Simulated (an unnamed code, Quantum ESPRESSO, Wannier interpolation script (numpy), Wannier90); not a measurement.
**honeycomb GaP sheet capped with H on both sides: topological class of the filled bands**

Aim: the topological invariants of the filled bands of honeycomb GaP sheet capped with H on both sides with spin–orbit coupling.

Main program and level: unnamed code; PBE, plane waves, spinors with spin–orbit coupling.

Most raw output is cut from this account.

### Step 1. Starting point

The cell holds 4 atoms: 1 Ga, 1 P and 2 H. Cell: a = 4.019 Å, b = 4.019 Å, c = 16.510 Å, α = 90.0°, β = 90.0°, γ = 120.0°. own sheet built from covalent radii, 13 A of vacuum; start for a relaxation. Vacuum lies along c.

 

### Step 2. Coarse relaxation

The built sheet is only a guess, so atoms and in-plane cell are relaxed first, cheaply: no spin–orbit coupling and a coarse mesh. The height of the cell is held.

input.yaml

```yaml
crystal:
  lattice:
    - [4.019224, 0.0, 0.0]
    - [-2.009612, 3.48075, 0.0]
    - [0.0, 0.0, 16.51]
  atoms:
    - { symbol: Ga, position: [0.33333333, 0.66666667, 0.51589945] }
    - { symbol: P, position: [0.66666667, 0.33333333, 0.47955784] }
    - { symbol: H, position: [0.33333333, 0.66666667, 0.60857056] }
    - { symbol: H, position: [0.66666667, 0.33333333, 0.39597214] }
kpoints:
  mp_grid: { grid: [5, 5, 1] }
scf:
  occupations: { method: fermi_dirac, width: 0.05 }
  max_iter: 100
  lower_state_search: "off"
hamiltonian:
  xc: pbe
  pseudopotentials: { kind: paw, paw: { folder: soft_1 } }
relax:
  adjacent_minimum: "off"
  f_tol: 0.05
  max_steps: 40
  cell: { fix: [c, alpha, beta] }
```

Run with:

```bash
> dft run input.yaml --threads 4 --pin off --max-ram 10240MiB --backend cpu --events-out ev --progress --plain --runs-dir out
```

Wall time 6.5 s (4 threads of Arm Neoverse V1, shared host); peak memory 0.44 GiB; 12 s of CPU time.

The steps of the relaxation:

```tsv
step	energy less that of the first step (eV)	largest force component (eV/Å)	pressure (GPa)	volume (Å³)
1	0.0000	1.0325	0.36	230.97
2	-0.0851	0.9833	-0.37	220.28
3	-0.1219	0.1872	-0.10	221.64
4	-0.1244	0.0294	-0.05	220.01
5	-0.1248	0.0066	-0.01	219.00
6*	-0.1235	0.0061	-0.01	219.00
```

Relaxation steps marked * repeat the geometry before them on a plane-wave basis chosen anew for their cell, so energy and pressure can jump there.

Forces are held to the 6 operations that the run works with; a distortion that breaks them can't arise in this run.

```tsv
cell as run	before	after	change
a (Å)	4.019	3.914	-2.6 %
b (Å)	4.019	3.914	-2.6 %
```

The atoms that moved most (Å, along periodic axes as changes of fractional coordinates times the final cell, across vacuum about the mean position):

```tsv
atom	dx	dy	dz	length
H4	0.000	0.000	-0.125	0.125
H3	0.000	0.000	0.118	0.118
Ga1	0.000	0.000	0.088	0.088
P2	0.000	0.000	-0.082	0.082
```

Final coordinates:

```cif
data_structure
_symmetry_space_group_name_H-M 'P 1'
_symmetry_Int_Tables_number 1
_cell_length_a 3.9137
_cell_length_b 3.9137
_cell_length_c 16.5100
_cell_angle_alpha 90.000
_cell_angle_beta 90.000
_cell_angle_gamma 120.000
_cell_volume 219.00
loop_
_atom_site_label
_atom_site_type_symbol
_atom_site_fract_x
_atom_site_fract_y
_atom_site_fract_z
_atom_site_occupancy
Ga1 Ga 0.33333 0.66667 0.52124 1
P2 P 0.66667 0.33333 0.47458 1
H3 H 0.33333 0.66667 0.61575 1
H4 H 0.66667 0.33333 0.38843 1
```

### Step 3. Relaxation

A finer mesh and a tighter force limit carry the relaxation on; a new start also renews the basis for the changed cell.

input.yaml, the sections that differ from step 2:

```yaml
crystal:
  lattice:
    - [3.913677672, 0.0, 0.0]
    - [-1.956838836, 3.3893442861, 0.0]
    - [0.0, 0.0, 16.51]
  atoms:
    - { symbol: Ga, position: [0.3333333333, 0.6666666667, 0.5212431343] }
    - { symbol: P, position: [0.6666666667, 0.3333333333, 0.4745843376] }
    - { symbol: H, position: [0.3333333333, 0.6666666667, 0.6157455857] }
    - { symbol: H, position: [0.6666666667, 0.3333333333, 0.3884269323] }
kpoints:
  mp_grid: { grid: [7, 7, 1] }
relax:
  adjacent_minimum: "off"
  f_tol: 0.01
  max_steps: 60
  cell: { fix: [c, alpha, beta] }
# scf, hamiltonian: as in step 2
```

The job ended after 1.6 s (4 threads; peak memory 0.44 GiB).

Little changed from the start: no atom moved by 0.005 Å and no cell edge by 0.1 %.

### Step 4. Self-consistent run, the unnamed code

Spin–orbit coupling can change the order of the bands, so the run uses two-component states.

input.yaml

```yaml
crystal:
  lattice:
    - [3.913677672, 0.0, 0.0]
    - [-1.956838836, 3.3893442861, 0.0]
    - [0.0, 0.0, 16.51]
  atoms:
    - { symbol: Ga, position: [0.3333333333, 0.6666666667, 0.5212431343] }
    - { symbol: P, position: [0.6666666667, 0.3333333333, 0.4745843376] }
    - { symbol: H, position: [0.3333333333, 0.6666666667, 0.6157455857] }
    - { symbol: H, position: [0.6666666667, 0.3333333333, 0.3884269323] }
kpoints:
  mp_grid: { grid: [6, 6, 1] }
  band_path:
    path:
      - [0.0, 0.0, 0.0]
      - [0.5, 0.0, 0.0]
      - [0.3333333333, 0.3333333333, 0.0]
      - [0.0, 0.0, 0.0]
    npoints: 15
scf:
  occupations: { method: fermi_dirac, width: 0.05 }
  n_extra_bands: 12
  max_iter: 120
  lower_state_search: "off"
hamiltonian:
  xc: pbe
  pseudopotentials: { kind: paw_fr, paw: { folder: soft_1 } }
magnetization:
  noncollinear: true
  spin_orbit: true
output:
  write_bands: true
  eigenvalues: true
checkpoint:
  write: ck
```

Run time: 13 s. Hardware: 4 threads; peak memory 0.84 GiB; 50 s of CPU time.

This step gave:

```yaml
fermi_energy: -1.883 eV
gap_the_smaller_of_mesh_and_path: 2.348 eV
```

The run, held to time reversal, converged; its Fermi energy lies at -1.88 eV on this program's zero.

### Step 5. Topological invariants

The run restarts from the converged density, follows the filled states over planes of the zone, and reads parities where the symmetry of the state allows it.

Edit input.yaml of step 4 so:

```diff
@@ -12,9 +12,2 @@
   mp_grid: { grid: [6, 6, 1] }
-  band_path:
-    path:
-      - [0.0, 0.0, 0.0]
-      - [0.5, 0.0, 0.0]
-      - [0.3333333333, 0.3333333333, 0.0]
-      - [0.0, 0.0, 0.0]
-    npoints: 15
 scf:
@@ -30,6 +23,5 @@
   spin_orbit: true
+checkpoint:
+  read: ck
 output:
-  write_bands: true
-  eigenvalues: true
-checkpoint:
-  write: ck
+  topological_invariants: true
```

The job ended after 9.9 s (4 threads; peak memory 0.78 GiB).

Planes of the zone:

```tsv
normal	place	result
b3	centre	ν = 0
```

The Z₂ index is 0: no edge states are protected by time reversal.

### Step 6. Outcome

```json
{"direct gap between filled and empty bands": "open", "Z₂ index of the sheet": "0"}
```

**Reading.** The Z₂ index is 0: no edge states are protected by time reversal.

[Logs and program files are shortened in this print: banners, set-up blocks, solver, clock and traceback lines can be left out without a mark of their own.]

[Logs are printed without paths, hosts, clocks, repeated set-up lines and the standing remarks that a program may print on its own settings, such as how far it seeks lower states.]

[Hosts, paths, dates, database ids (printed as entryN), source tags and the programs' standing remarks are cut or masked in the printed files.]

[Where a cell is said to come from a database of computed structures, the database is the Materials Project.]

[Lattice constants of own cells that a recipe calls measured were typed without a cited source.]

[This study's Quantum ESPRESSO runs used version 7.5.]
